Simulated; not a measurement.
# Al(111) + 1 ML Cl (hollow) / vacuum / Al(111) under bias, part 2 of 2

Does a monolayer on one electrode make the current depend on the sign of the bias? Case: Al(111) + 1 ML Cl (hollow) / vacuum / Al(111).

unnamed code; plane-wave DFT, PBE, PAW files; relaxation of a short slab with its outermost layers held (the session's first sound run).

So far. Step 2 (Relaxation of a short slab): The largest force component on a free atom ends at 0.0039 eV/Å, under the tolerance of 0.03, after 3 steps.

## (3) The bias sweep

Bulk layers are now laid under and over the relaxed middle, so that the leads repeat exactly. The density is solved on a 8×8 mesh with one point along the slab's normal, since vacuum closes the cell; the transmission takes a finer 18×18 mesh, because tunnelling weighs small parts of the zone. The current is taken at 300 K, and the energy step of 0.036 eV resolves that Fermi function; the density is filled with the wider smearing of 0.1 eV, which the coarser mesh needs. The outer part of each lead acts as a reservoir. Both signs of the bias are run because the two electrodes differ.

This step: plane-wave DFT, PBE, PAW files; density and current solved under bias between two reservoirs (Landauer), middle relaxed in a short slab, bulk layers laid on.

System of this step: Al(111) + 1 ML Cl (hollow) / vacuum / Al(111). The cell holds 28 atoms: 27 Al and 1 Cl. Cell: a = 2.862 Å, b = 2.862 Å, c = 78.687 Å, α = 90.0°, β = 90.0°, γ = 120.0°. It derives from Al. Regions: left lead, 15 atoms (14 Al and 1 Cl); right lead, 13 atoms (13 Al). Vacuum lies along c.

File input.yaml:

```yaml
crystal:
  lattice:
    - [2.862347037, 0.0, 0.0]
    - [-1.4311735185, 2.4788652485, 0.0]
    - [0.0, 0.0, 78.6868674042]
  atoms:
    - { symbol: Al, position: [0.6666666667, 0.3333333333, 0.0889602068] }
    - { symbol: Al, position: [0.0, 0.0, 0.1186614346] }
    - { symbol: Al, position: [0.3333333333, 0.6666666667, 0.1483626623] }
    - { symbol: Al, position: [0.6666666667, 0.3333333333, 0.1780638901] }
    - { symbol: Al, position: [0.0, 0.0, 0.2077651178] }
    - { symbol: Al, position: [0.3333333333, 0.6666666667, 0.2374663456] }
    - { symbol: Al, position: [0.6666666667, 0.3333333333, 0.2671675733] }
    - { symbol: Al, position: [0.0, 0.0, 0.296868801] }
    - { symbol: Al, position: [0.3333333333, 0.6666666667, 0.3265700288] }
    - { symbol: Al, position: [0.6666666667, 0.3333333333, 0.3562712565] }
    - { symbol: Al, position: [0.0, 0.0, 0.3859724843] }
    - { symbol: Al, position: [0.3333333333, 0.6666666667, 0.415673712] }
    - { symbol: Al, position: [0.6666666667, 0.3333333333, 0.4462785258] }
    - { symbol: Al, position: [0.0, 0.0, 0.4763927579] }
    - { symbol: Cl, position: [0.6666666667, 0.3333333333, 0.4990274813] }
    - { symbol: Al, position: [0.0, 0.0, 0.5540268062] }
    - { symbol: Al, position: [0.3333333333, 0.6666666667, 0.584326288] }
    - { symbol: Al, position: [0.6666666667, 0.3333333333, 0.6140275157] }
    - { symbol: Al, position: [0.0, 0.0, 0.6437287435] }
    - { symbol: Al, position: [0.3333333333, 0.6666666667, 0.6734299712] }
    - { symbol: Al, position: [0.6666666667, 0.3333333333, 0.703131199] }
    - { symbol: Al, position: [0.0, 0.0, 0.7328324267] }
    - { symbol: Al, position: [0.3333333333, 0.6666666667, 0.7625336544] }
    - { symbol: Al, position: [0.6666666667, 0.3333333333, 0.7922348822] }
    - { symbol: Al, position: [0.0, 0.0, 0.8219361099] }
    - { symbol: Al, position: [0.3333333333, 0.6666666667, 0.8516373377] }
    - { symbol: Al, position: [0.6666666667, 0.3333333333, 0.8813385654] }
    - { symbol: Al, position: [0.0, 0.0, 0.9110397932] }
kpoints:
  mp_grid: { grid: [8, 8, 1] }
hamiltonian:
  xc: pbe
scf:
  occupations: { method: fermi_dirac, width: 0.1 }
  max_iter: 80
output:
  current_voltage:
    leads: [[4, 5], [22, 23]]
    bias: [0.5, -0.5, 1.0, -1.0]
    kmesh: [18, 18]
    de: 0.036
    electrode_ends: [14, 15]
  write_potential: true
  write_density: true
  volumetric_format: npy
  elf: true
```

Command:

```sh
dft run input.yaml --threads 8 --pin off --max-ram 14336MiB --backend cpu --events-out ev --progress --plain --runs-dir out
```

Numbers of over 12 decimals in the logs are rounded to 6 here.

The program printed:

```text
[...]
Crystal: 28 atoms, lattice volume = 558.313 Å³
Basis set: ecut = 420 eV, 10967 PW (Γ)
Bands: 72, of which v1, the nominal top of the filled ones, is band 44 counted from 1 (43 counted from 0)
Symmetry: 6 space group operations
[...]
k-points: 10 of 64 (time reversal used)
[...]
SCF iter   1: F=—  HF=-15592.398097 eV  |F-HF|=—  |Δ(HF+E_count)|=         —  Δρ=9.03e-3  dr2=4.19e2  ethr=1.77e-3  ⟨swp⟩=12.9  Hψ=4712  notcnv=0  defer=36
[...]
SCF iter   8: F=-15591.465922 eV  HF=-15591.465922 eV  |F-HF|=9.57e-9  |Δ(HF+E_count)|=   7.03e-8  Δρ=1.09e-6  dr2=1.95e-8  ethr=1.14e-10  ⟨swp⟩=36.5  Hψ=5237  notcnv=0
SCF 1 converged in 8 iterations: F = -15591.465922 eV  dr2 = 1.95e-8
[...]
bias +0 V, iteration  1: dr2 7.16e-2 eV, mean Fermi level 5.8964 eV
bias +0 V, iteration  2: dr2 6.47e-4 eV, mean Fermi level 5.8992 eV
bias +0 V, iteration  3: dr2 5.24e-5 eV, mean Fermi level 5.8991 eV
bias +0 V, iteration  4: dr2 2.69e-6 eV, mean Fermi level 5.8992 eV
bias +0 V, iteration  5: dr2 5.62e-7 eV, mean Fermi level 5.8992 eV
bias +0 V, iteration  6: dr2 1.76e-8 eV, mean Fermi level 5.8992 eV
bias +0.5 V, iteration  1: dr2 1.99e2 eV, mean Fermi level 5.8804 eV
bias +0.5 V, iteration  2: dr2 1.80e1 eV, mean Fermi level 5.8872 eV
bias +0.5 V, iteration  3: dr2 5.20e-1 eV, mean Fermi level 5.8910 eV
bias +0.5 V, iteration  4: dr2 4.14e-3 eV, mean Fermi level 5.8908 eV
bias +0.5 V, iteration  5: dr2 2.52e-4 eV, mean Fermi level 5.8907 eV
bias +0.5 V, iteration  6: dr2 2.33e-4 eV, mean Fermi level 5.8904 eV
bias +0.5 V, iteration  7: dr2 8.27e-6 eV, mean Fermi level 5.8906 eV
bias +0.5 V, iteration  8: dr2 7.55e-7 eV, mean Fermi level 5.8906 eV
bias +0.5 V, iteration  9: dr2 1.77e-7 eV, mean Fermi level 5.8906 eV
bias +0.5 V, iteration 10: dr2 9.90e-9 eV, mean Fermi level 5.8907 eV
bias -0.5 V, iteration  1: dr2 1.41e-3 eV, mean Fermi level 5.9073 eV
bias -0.5 V, iteration  2: dr2 1.11e-5 eV, mean Fermi level 5.9091 eV
bias -0.5 V, iteration  3: dr2 1.16e-6 eV, mean Fermi level 5.9094 eV
bias -0.5 V, iteration  4: dr2 2.33e-7 eV, mean Fermi level 5.9096 eV
bias -0.5 V, iteration  5: dr2 2.11e-8 eV, mean Fermi level 5.9096 eV
bias +1 V, iteration  1: dr2 4.19e-3 eV, mean Fermi level 5.8773 eV
bias +1 V, iteration  2: dr2 2.17e-4 eV, mean Fermi level 5.8794 eV
bias +1 V, iteration  3: dr2 2.46e-5 eV, mean Fermi level 5.8804 eV
bias +1 V, iteration  4: dr2 1.58e-6 eV, mean Fermi level 5.8808 eV
bias +1 V, iteration  5: dr2 5.09e-7 eV, mean Fermi level 5.8808 eV
bias +1 V, iteration  6: dr2 1.17e-7 eV, mean Fermi level 5.8808 eV
bias +1 V, iteration  7: dr2 4.09e-8 eV, mean Fermi level 5.8809 eV
bias -1 V, iteration  1: dr2 8.49e-3 eV, mean Fermi level 5.9163 eV
bias -1 V, iteration  2: dr2 4.20e-4 eV, mean Fermi level 5.9178 eV
bias -1 V, iteration  3: dr2 3.77e-5 eV, mean Fermi level 5.9185 eV
bias -1 V, iteration  4: dr2 1.68e-6 eV, mean Fermi level 5.9187 eV
bias -1 V, iteration  5: dr2 1.27e-7 eV, mean Fermi level 5.9188 eV
bias -1 V, iteration  6: dr2 3.74e-8 eV, mean Fermi level 5.9188 eV
transmission: 161 of 1517 steps passed
transmission: 309 of 1517 steps passed
[...]
transmission: 1517 of 1517 steps passed
[...]
SCF converged after 8 iterations
Free energy (F): -15591.465922 eV
[...]
Internal energy: -15591.099158 eV  (E = F + TS)
E sigma→0 (E₀):  -15591.282540 eV
Entropy (-TS):   -0.366764 eV (-13.099 meV/atom)
Fermi energy:    5.897000 eV
[...]
--- Band table (eV; the first three rows and the last of 10) ---
  k-point 0: bands = [... 40 lower, 6.3390, 7.1136, 7.4118, 8.1973, 8.4674, 9.1866, 9.3599, 9.9477, ... 24 higher]
  k-point 1: bands = [... 40 lower, 6.6711, 7.4470, 7.7348, 8.5227, 8.7822, 9.5079, 9.6859, 10.2590, ... 24 higher]
  k-point 2: bands = [... 40 lower, 7.3514, 7.7498, 7.8353, 8.1079, 8.1681, 8.3373, 8.3718, 8.4827, ... 24 higher]
  k-point 9: bands = [... 40 lower, 4.6759, 4.7573, 4.7629, 4.8814, 4.8891, 4.9404, 4.9667, 5.1604, ... 24 higher]
--- Current–voltage curve ---
  leads      : [4, 5] from 7.00 to 32.71 and [22, 23] from 45.98 to 71.69 Å, reservoirs outside 23.36 and 55.33
  electrodes : end at 39.27 and 43.59 Å
  density    : 117 bands, filled at a thermal energy of 1.000e-1 eV; current at 300 K
  bias (V)   current (A)   every other point   every other energy   edges, levels   drop (V)   electrons moved   misfit (meV)   iterations
        +0      0.0000e0            0.0000e0             0.0000e0        0.0000e0     +0.000            0.00e0           21.3   6
      +0.5     1.1743e-6           1.1579e-6            1.1743e-6       1.0281e-9     +0.489           8.32e-3           18.7   10
      -0.5    -1.1072e-6          -1.0838e-6           -1.1081e-6      8.7490e-11     -0.490          -8.36e-3           20.9   5
        +1     2.4114e-6           2.3517e-6            2.4114e-6       2.1848e-9     +0.979           1.67e-2           17.7   7
        -1    -2.2155e-6          -2.2676e-6           -2.2189e-6       2.4154e-9     -0.982          -1.67e-2           20.8   6
  At 0 V the conductance is 2.2963e-6 S, 3.2364e13 S/m².
```

The job ended after 3 min (8 threads of Arm Neoverse V2, shared host; peak memory 2.8 GiB).

Numbers from this step:

| Property | Result |
| --- | --- |
| free energy | -15591.4659 eV |
| energy at zero smearing | -15591.2825 eV |
| Fermi energy | 5.897 eV |
| conductance at 0 V | 3.24e13 S/m² |
| conductance at 0 V per cell | 0.02964 G₀ |
| current at 0.5 V | 1.17e-6 A |
| voltage drop at 0.5 V | 0.4891 V |
| current at -0.5 V | -1.11e-6 A |
| voltage drop at -0.5 V | -0.4900 V |
| current at 1 V | 2.41e-6 A |
| voltage drop at 1 V | 0.9786 V |
| current at -1 V | -2.22e-6 A |
| voltage drop at -1 V | -0.9824 V |
| cell area | 7.095 Å² |
| I/V at the lowest positive bias, per cell | 0.03031 G₀ |

Cell area 7.095 Å². Current through one cell, I against bias:

| bias (V) | current through one cell, I (μA) |
| --- | --- |
| -1.000 | -2.22 |
| -0.500 | -1.11 |
| 0.000 | 0 |
| 0.500 | 1.17 |
| 1.000 | 2.41 |

Curves for up to five of the biases; the window between the two Fermi levels is ±V/2. Table of transmission per spin, zone mean by energy, zero at the mean Fermi level; read off at these points:

| energy (eV) | 0 V | 0.5 V | -0.5 V | 1 V | -1 V |
| --- | --- | --- | --- | --- | --- |
| -0.792 | - | - | - | 0.0290 | 0.0194 |
| -0.720 | - | - | - | 0.0244 | 0.0197 |
| -0.648 | - | - | - | 0.0250 | 0.0208 |
| -0.540 | - | 0.0291 | 0.0230 | 0.0257 | 0.0221 |
| -0.468 | - | 0.0274 | 0.0248 | 0.0266 | 0.0226 |
| -0.396 | - | 0.0274 | 0.0245 | 0.0273 | 0.0234 |
| -0.324 | - | 0.0269 | 0.0251 | 0.0279 | 0.0241 |
| -0.252 | 0.0269 | 0.0277 | 0.0283 | 0.0285 | 0.0258 |
| -0.144 | 0.0273 | 0.0289 | 0.0265 | 0.0295 | 0.0268 |
| -0.072 | 0.0277 | 0.0289 | 0.0388 | 0.0301 | 0.0289 |
| 0.000 | 0.0282 | 0.0290 | 0.0272 | 0.0308 | 0.0314 |
| 0.036 | 0.0435 | 0.0292 | 0.0272 | 0.0311 | 0.0297 |
| 0.072 | 0.0293 | 0.0326 | 0.0277 | 0.0314 | 0.0291 |
| 0.144 | 0.0301 | 0.0303 | 0.0289 | 0.0320 | 0.0314 |
| 0.252 | 0.0312 | 0.0316 | 0.0300 | 0.0327 | 0.0298 |
| 0.324 | - | 0.0330 | 0.0316 | 0.0327 | 0.0299 |
| 0.396 | - | 0.0343 | 0.0331 | 0.0333 | 0.0305 |
| 0.468 | - | 0.0373 | 0.0334 | 0.0345 | 0.0315 |
| 0.540 | - | 0.0363 | 0.0361 | 0.0358 | 0.0339 |
| 0.648 | - | - | - | 0.0477 | 0.0345 |
| 0.720 | - | - | - | 0.0403 | 0.0351 |
| 0.792 | - | - | - | 0.0470 | 0.0601 |

The open channels of the leads at 0 V, zone mean by energy, zero at the Fermi level:

| energy (eV) | channels left | channels right |
| --- | --- | --- |
| -0.288 | 1.28 | 1.28 |
| -0.252 | 1.28 | 1.28 |
| -0.216 | 1.28 | 1.28 |
| -0.180 | 1.28 | 1.28 |
| -0.144 | 1.35 | 1.35 |
| -0.108 | 1.35 | 1.32 |
| -0.072 | 1.32 | 1.32 |
| -0.036 | 1.32 | 1.32 |
| 0.000 | 1.34 | 1.34 |
| 0.036 | 1.34 | 1.37 |
| 0.072 | 1.37 | 1.37 |
| 0.108 | 1.37 | 1.37 |
| 0.144 | 1.37 | 1.37 |
| 0.180 | 1.30 | 1.30 |
| 0.216 | 1.34 | 1.37 |
| 0.252 | 1.37 | 1.37 |
| 0.288 | 1.41 | 1.43 |

The Hartree potential energy less that at 0 V, planar mean by z:

| z (Å) | 0.5 V (eV) | -0.5 V (eV) | 1 V (eV) | -1 V (eV) |
| --- | --- | --- | --- | --- |
| 0 | -0.0190 | 0.00187 | -0.0307 | 0.00987 |
| 5 | 0.217 | -0.226 | 0.436 | -0.448 |
| 10 | 0.240 | -0.238 | 0.480 | -0.478 |
| 15 | 0.239 | -0.239 | 0.477 | -0.479 |
| 20 | 0.237 | -0.232 | 0.474 | -0.466 |
| 25 | 0.237 | -0.235 | 0.473 | -0.472 |
| 30 | 0.237 | -0.235 | 0.474 | -0.473 |
| 35 | 0.238 | -0.238 | 0.474 | -0.477 |
| 40 | 0.166 | -0.163 | 0.333 | -0.326 |
| 45 | -0.254 | 0.256 | -0.508 | 0.513 |
| 50 | -0.254 | 0.257 | -0.511 | 0.514 |
| 55 | -0.252 | 0.256 | -0.505 | 0.512 |
| 60 | -0.255 | 0.258 | -0.511 | 0.515 |
| 65 | -0.260 | 0.260 | -0.519 | 0.518 |
| 70 | -0.256 | 0.260 | -0.515 | 0.520 |
| 75 | -0.197 | 0.181 | -0.384 | 0.365 |

Electrostatic potential energy in the ca plane at fractional y = 0.333, with atoms of Al and Cl within 0.2 Å of it. With pseudopotentials it is smooth inside the atoms' cores, unlike the true potential.

Ten even steps from '0' (-28 eV) to '9' (10 eV), each cell a mean:
```
78898878888644468887787422699999998877899887
89999988987456458988885000189999999988999988
99999999987467547998884000079999999999999999
88999888987445458888886000289999999888999988
78898877888654578887777534799999998877899877
56888656789877789875578888999999998656788765
46787645789988899865568999999999998645788754
56888756788877788875578888999999998656788765
```
Columns run along c (16.0 Å, from fractional 0.39 to 0.59 of the cell; values clipped at the 3rd and 97th percentile), rows up along a (2.9 Å). Atoms in or near the plane, at fractional coordinates: Al at (0.45, 0.67), Cl at (0.50, 0.67).

Valence density in the ca plane at fractional y = 0.333, with atoms of Al and Cl within 0.2 Å of it. It is the smooth field of the valence electrons, not physical close to the nuclei.

Ten steps, logarithmic in the rise over the least value, from '0' (0.0 e/Å³) to '9' (1.6 e/Å³), each cell a mean:
```
55545555555555555555567999863100234555544555
55444555555543455555568999974100134555444455
54444455555433355555568978974200134555444455
55444555555543455555568999974100134555444455
55555555555555555555567899753100234555545555
55555555555555555555556676531000234555555555
55555555554555555555555555421000234555555555
55555555555555555555556777542000234555555555
```
Columns run along c (16.0 Å, from fractional 0.39 to 0.59 of the cell), rows up along a (2.9 Å). Atoms in or near the plane, at fractional coordinates: Al at (0.45, 0.67), Cl at (0.50, 0.67).

ELF in the ca plane at fractional y = 0.333, with atoms of Al and Cl within 0.2 Å of it. It is the smooth field of the valence electrons, not physical close to the nuclei.

Values, 5 rows by 16 columns, each cell a mean:
```
0.51 0.38 0.62 0.56 0.31 0.41 0.58 0.40 0.78 0.84 0.34 0.12 0.62 0.62 0.37 0.54
0.42 0.26 0.57 0.58 0.20 0.31 0.54 0.33 0.62 0.71 0.45 0.10 0.57 0.55 0.25 0.46
0.52 0.38 0.62 0.56 0.31 0.41 0.58 0.40 0.78 0.84 0.34 0.12 0.62 0.62 0.37 0.54
0.58 0.58 0.56 0.48 0.60 0.50 0.60 0.41 0.41 0.38 0.07 0.16 0.66 0.61 0.56 0.58
0.58 0.58 0.56 0.48 0.60 0.50 0.60 0.41 0.41 0.38 0.07 0.16 0.66 0.62 0.56 0.58
```
Columns run along c (16.0 Å, from fractional 0.39 to 0.59 of the cell), rows up along a (2.9 Å). Atoms in or near the plane, at fractional coordinates: Al at (0.45, 0.67), Cl at (0.50, 0.67).

The biased cycles converged, and the potential of a lead differs from one period to the next by at most 21 meV, within some hundredths of an eV as wanted.

By hand: at 1 V the transmission averages 0.0309 per spin between −V/2 and V/2, so I ≈ G0 T V = 7.748×10⁻⁵ S × 0.0309 × 1 V = 2.4e-6 A, against 2.4e-6 A from the program's sum.

## (4) Slope of the curve

This step: plane-wave DFT, PBE, PAW files; density and current solved under bias between two reservoirs (Landauer), differences of the sweep.

dI/dV by differences against bias:

| bias (V) | dI/dV by differences (G0 a cell) |
| --- | --- |
| -0.750 | 0.0286 |
| -0.250 | 0.0286 |
| 0.250 | 0.0303 |
| 0.750 | 0.0319 |

Rectification, by row:

| \|V\| (V) | I(+V) / \|I(-V)\| |
| --- | --- |
| 0.5 | 1.061 |
| 1 | 1.088 |

## (5) Summary of results

```yaml
conductance_at_0_v: 3.2e13 S/m²
current_density_at_minus_1_v: -3.12e13 A/m²
current_density_at_minus_0p5_v: -1.56e13 A/m²
current_density_at_0p5_v: 1.66e13 A/m²
current_density_at_1_v: 3.40e13 A/m²
voltage_drop_at_1_v: 0.979 V
```

In words: The junction passes 3.4e13 A/m² at 1 V and has a conductance of 3.2e13 S/m² at 0 V. With 0.030 G0 per surface cell the junction is in the tunnelling regime. 97.9 % of the bias falls between the cuts in the two leads at 1 V, the rest at the reservoirs. From 0.5 to 1 V in size, I/V changes by a factor of 1.0 on the positive branch (near linear) and 1.0 on the negative one (near linear). At ±1 V the two directions differ by 8.8 % (3.7 % on the half mesh), too little to show a rectification. On every other k-point the current differs by up to 2.5 % (at 1 V), a sign, though no proof, that the mesh serves. After relaxation the Cl layer stands 1.8 Å over the lower face and 4.3 Å under the upper one. A full monolayer in a 1×1 cell is an idealisation; many of these adsorbates order at lower coverage.

[Logs are printed without paths, hosts, clocks, repeated set-up lines and the standing remarks that a program may print on its own settings, such as how far it seeks lower states.]

[Hosts, paths, dates, database ids (printed as entryN), source tags and the programs' standing remarks are cut or masked in the printed files.]
